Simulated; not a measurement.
# Structural relaxation of random alloy of the zinc-blende GaAs-AlAs line, x = 0.375 (64 atoms), part 2 of 2

Wanted: the relaxed structure of random alloy of the zinc-blende GaAs-AlAs line, x = 0.375 (64 atoms) and its electronic structure.

Kohn-Sham DFT, PBE, PAW (set soft_2), plane waves.

The cell: 20 Ga, 32 As and 12 Al. The host structure and its lattice constant were typed by rule, without a check against the phase diagram. Only the Γ point is sampled in the main run, in a cell whose shortest periodic width is 11 Å.

So far. Step 6 (K-mesh 2×2×2): Forces differ from those of the single point at the relaxed geometry by 5.6 meV/Å r.m.s.; the energy by -80 meV/atom, the pressure by -0.16 GPa and the gap by +0.013 eV. It took 7.9 min and 8 cycles; the reference's time can't be set against it, since the two runs asked for unlike analyses. Step 7 (Functional HSE06): Forces differ from those of the single point at the relaxed geometry by 16 meV/Å r.m.s.; the pressure by -2.0 GPa and the gap by +0.91 eV.

**7. Functional HSE06 (continued)**

Charge against the make-up of the first shell:

| Al neighbours of As | atoms | mean charge (e) |
| --- | --- | --- |
| 0 | 3 | -0.079 |
| 1 | 15 | -0.158 |
| 2 | 9 | -0.236 |
| 3 | 5 | -0.314 |

Density of states as counts of states in windows of 1 eV (from the Fermi level), total and the larger projections:

| from (eV) | to (eV) | total | As p | Ga p | Al p | Ga s | Al s | As s |
| --- | --- | --- | --- | --- | --- | --- | --- | --- |
| -14 | -13 | 12.0 | 0.4 | 1.5 | 0.9 | 1.7 | 0.7 | 6.7 |
| -13 | -12 | 32.1 | 0.8 | 4.2 | 2.6 | 2.8 | 1.4 | 19.9 |
| -12 | -11 | 18.0 | 0.0 | 2.9 | 1.7 | 0.0 | 0.0 | 13.1 |
| -11 | -8 | 0.0 | 0.0 | 0.0 | 0.0 | 0.0 | 0.0 | 0.0 |
| -8 | -7 | 20.7 | 9.6 | 0.8 | 0.5 | 8.0 | 1.3 | 0.2 |
| -7 | -6 | 23.2 | 10.9 | 1.1 | 0.7 | 5.6 | 3.0 | 1.8 |
| -6 | -5 | 6.9 | 3.6 | 0.4 | 0.2 | 0.4 | 1.6 | 0.6 |
| -5 | -4 | 44.9 | 26.6 | 7.3 | 4.6 | 2.2 | 1.8 | 2.0 |
| -4 | -3 | 26.3 | 16.0 | 6.3 | 3.3 | 0.1 | 0.3 | 0.1 |
| -3 | -2 | 28.1 | 20.0 | 4.9 | 3.0 | 0.0 | 0.0 | 0.0 |
| -2 | -1 | 35.9 | 26.7 | 6.1 | 2.7 | 0.0 | 0.0 | 0.0 |
| -1 | 0 | 6.0 | 5.2 | 0.5 | 0.1 | 0.0 | 0.0 | 0.0 |
| 0 | 1 | 2.2 | 0.1 | 0.0 | 0.0 | 0.9 | 0.3 | 0.8 |
| 1 | 2 | 21.7 | 3.5 | 4.0 | 3.1 | 4.3 | 1.2 | 3.2 |
| 2 | 3 | 24.1 | 4.8 | 6.0 | 4.0 | 4.0 | 1.6 | 1.9 |
| 3 | 4 | 27.7 | 5.2 | 7.2 | 4.2 | 1.4 | 2.8 | 2.8 |
| 4 | 5 | 34.4 | 9.8 | 9.2 | 6.0 | 1.9 | 0.6 | 0.1 |

Between -26 and -14 eV lie 202 more states.

The stored curve holds about 456 of the 776 electrons; the rest, give or take the few that broadening carries across the Fermi level, lie in deeper levels below its range.

The levels nearest the highest filled one (over half full), pooled over k-points and spins:

| level less the highest filled one (eV) | occupation |
| --- | --- |
| -1.02 | 2 |
| -1.02 | 2 |
| -1.02 | 2 |
| -0.0033 | 2 |
| -0.0027 | 2 |
| 0 | 2 |
| 1.63 | 0 |
| 1.91 | 0 |
| 1.91 | 0 |
| 1.93 | 0 |
| 2.15 | 0 |
| 2.15 | 0 |

**8. Functional r2SCAN (500 eV)**

The meta-GGA r2SCAN uses the kinetic energy density as well as the density and its gradient. Besides, the cutoff goes from 420 to 500 eV.

This step: Kohn-Sham DFT, r2SCAN, PAW (set soft_2), plane waves.

File input.yaml:

```yaml
crystal:
  lattice:
    - [11.48398, -0.00044, 0.00071]
    - [-0.00044, 11.48485, -0.00048]
    - [0.00071, -0.00048, 11.48609]
  atoms:
    [... the 64 atom lines of step 5 ...]
kpoints:
  mp_grid: { grid: [1, 1, 1] }
hamiltonian:
  xc: r2scan
scf:
  occupations: { method: fermi_dirac, width: 0.025 }
output:
  forces: true
  stress: true
  populations: true
  dos:
    method: { smearing: { sigma: 0.08 } }
    de: 0.05
    projected: { site_lists: { Al: [Al], As: [As], Ga: [Ga] } }
  eigenvalues: true
```

On the command line:

```bash
$ dft run input.yaml --threads 4 --pin off --max-ram 8192MiB --backend cpu --events-out ev --progress --plain --runs-dir out
```

Wall time 1.9 min (4 threads of Intel Xeon at 2.50GHz (Skylake/Cascade Lake), shared host); peak memory 4.7 GiB.

Geometry and reference: those of the single point at the relaxed geometry.

Forces differ from those of the single point at the relaxed geometry by 22 meV/Å r.m.s.; the pressure by -2.4 GPa and the gap by +0.51 eV. It took 1.9 min and 9 cycles; the reference's time can't be set against it, since the two runs asked for unlike analyses.

**9. Functional PBEsol**

PBEsol restores the gradient expansion of exchange for slowly varying densities and usually gives shorter bonds in solids than PBE.

This step: Kohn-Sham DFT, PBEsol, PAW (set soft_2), plane waves.

Edit input.yaml of step 8 so:

```diff
@@ -10,3 +10,3 @@
 hamiltonian:
-  xc: r2scan
+  xc: pbesol
 scf:
```

Wall time 43 s (4 threads); peak memory 2.2 GiB.

Geometry and reference: those of the single point at the relaxed geometry.

Forces differ from those of the single point at the relaxed geometry by 30 meV/Å r.m.s.; the pressure by -2.5 GPa and the gap by -0.076 eV.

**10. All settings compared**

Differences are against the single point at the relaxed geometry (Kohn-Sham DFT, PBE, PAW (set soft_2), plane waves), whose r.m.s. force component is 0.00183 eV/Å. Energies are set beside the reference only for runs with its functional, potentials and electron count. Times are for 4 threads of Intel Xeon at 2.50GHz (Skylake/Cascade Lake), shared host. The reference's time includes grids, which some other runs skip.

| run | Δ force, r.m.s. (meV/Å) | Δ energy (meV/atom) | Δ pressure (GPa) | Δ gap (eV) | cycles | time | host memory (GiB) |
| --- | --- | --- | --- | --- | --- | --- | --- |
| reference | - | - | - | - | 8 | 52 s | 2.2 |
| k-mesh 2×2×2 | 5.62 | -80.2 | -0.156 | 0.0128 | 8 | 7.9 min | 6.2 |
| functional HSE06 | 16.4 | - | -1.96 | 0.910 | 23 | 15 min | 5.0 |
| functional r2SCAN (500 eV) | 22.3 | - | -2.39 | 0.512 | 9 | 1.9 min | 4.7 |
| functional PBEsol | 30.4 | - | -2.48 | -0.0761 | 8 | 43 s | 2.2 |

**11. Outcome**

```yaml
energy_change_in_the_relaxation: -4.88 meV/atom
r_m_s_displacement: 0.031 Å
largest_displacement: 0.063 Å
free_energy_per_atom: -3711.3617 eV/atom
density: 4.511 g/cm³
pressure: 0.02083 GPa
r_m_s_force_component: 0.00183 eV/Å
spacing_of_highest_filled_and_lowest_empty_level: 0.7163 eV
wall_time_of_the_7_dft_runs: 29 min
```

What this shows: Relaxation lowers the energy by 4.88 meV/atom and moves atoms by 0.031 Å r.m.s.; the r.m.s. force component goes from 0.21 to 0.0018 eV/Å. Displacements are taken in the final cell, so they leave out its strain. By the final cutoffs no bond was broken or made. The cell shrank by 0.0 % in volume. First to last step the energy falls by 0.312 eV, across changes of basis; the largest move, 0.06 Å, is that of As2. The As-Al bonds go from 2.484 Å (spread 0.030) to 2.481 Å (spread 0.002). Counting bonds as in the table, all Al atoms have 4, all As atoms have 4 and all Ga atoms have 4 bonded neighbours. Filled and empty levels are parted by 0.716 eV (at Γ alone); a semilocal functional tends to put such gaps too low.

Among the changes of functional, dispersion, potentials or spin set against this reference, functional PBEsol moves the forces most, by 30 meV/Å r.m.s. The gap changes by +0.91 eV with HSE06.

[Logs are printed without paths, hosts, clocks, repeated set-up lines and the standing remarks that a program may print on its own settings, such as how far it seeks lower states.]

[Hosts, paths, dates, database ids (printed as entryN), source tags and the programs' standing remarks are cut or masked in the printed files.]
